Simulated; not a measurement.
The system is Pt wire along [100], 24 atoms a period.

The cell holds 24 atoms: 24 Pt. Its edges and angles: a = 16.725 Å, b = 16.725 Å, c = 4.095 Å, α = 90.0°, β = 90.0°, γ = 90.0°. Vacuum lies along a and b. The structure's axis is c.

```xyz
24
Lattice="16.7250 0.0000 0.0000 0.0000 16.7250 0.0000 0.0000 0.0000 4.0951" Properties=species:S:1:pos:R:3
Pt    3.6622    7.5143    0.0000
Pt    5.4947    5.4947    0.0000
Pt    5.4056    9.4772    0.0000
Pt    7.5143    3.6622    0.0000
Pt    7.4087    7.4087    0.0000
Pt    7.2478   11.3194    0.0000
Pt    9.4772    5.4056    0.0000
Pt    9.3163    9.3163    0.0000
Pt    9.2107   13.0628    0.0000
Pt   11.3194    7.2478    0.0000
Pt   11.2303   11.2303    0.0000
Pt   13.0628    9.2107    0.0000
Pt    3.6622    9.2107    2.0476
Pt    5.4056    7.2478    2.0476
Pt    5.4947   11.2303    2.0476
Pt    7.2478    5.4056    2.0476
Pt    7.4087    9.3163    2.0476
Pt    7.5143   13.0628    2.0476
Pt    9.2107    3.6622    2.0476
Pt    9.3163    7.4087    2.0476
Pt    9.4772   11.3194    2.0476
Pt   11.2303    5.4947    2.0476
Pt   11.3194    9.4772    2.0476
Pt   13.0628    7.5143    2.0476
```

Level of theory: DFT PBE, plane waves, PAW; bands of a perfect wire; PAW set soft_1. Run with cutoff 420 eV, 1×1×20 k-mesh, Fermi-Dirac occupations, smearing width 0.05 eV, PAW set soft 1. Spin-orbit coupling is left out.

Question: Give the electronic bands at this level of theory.

An even count of 432 valence electrons could fill 216 bands, but bands overlap in energy here, so the system is a metal. Of the bands kept, 4 cross the Fermi level on this path.

The electronic bands at the labelled points (eV, zero at the Fermi level; # counts the bands kept):

```
  point    #56    #57    #58    #59    #60   #61   #62   #63
      Γ  -0.25  -0.18  -0.18  -0.02  -0.02  0.01  0.01  0.29
halfway  -0.24  -0.21   0.02   0.02   0.05  0.08  0.23  0.23
      Z  -0.02  -0.02   0.03   0.03   0.05  0.05  0.24  0.24
```

Run time: 5.2 min on 8 threads of Arm Neoverse V2, shared host (SCF, bands and DOS, PBE, Pt, 24 atoms, k-mesh 1×1×20, cutoff 420 eV).

[Logs are printed without paths, hosts, clocks, repeated set-up lines and the standing remarks that a program may print on its own settings, such as how far it seeks lower states.]

[Hosts, paths, dates, database ids (printed as entryN), source tags and the programs' standing remarks are cut or masked in the printed files.]
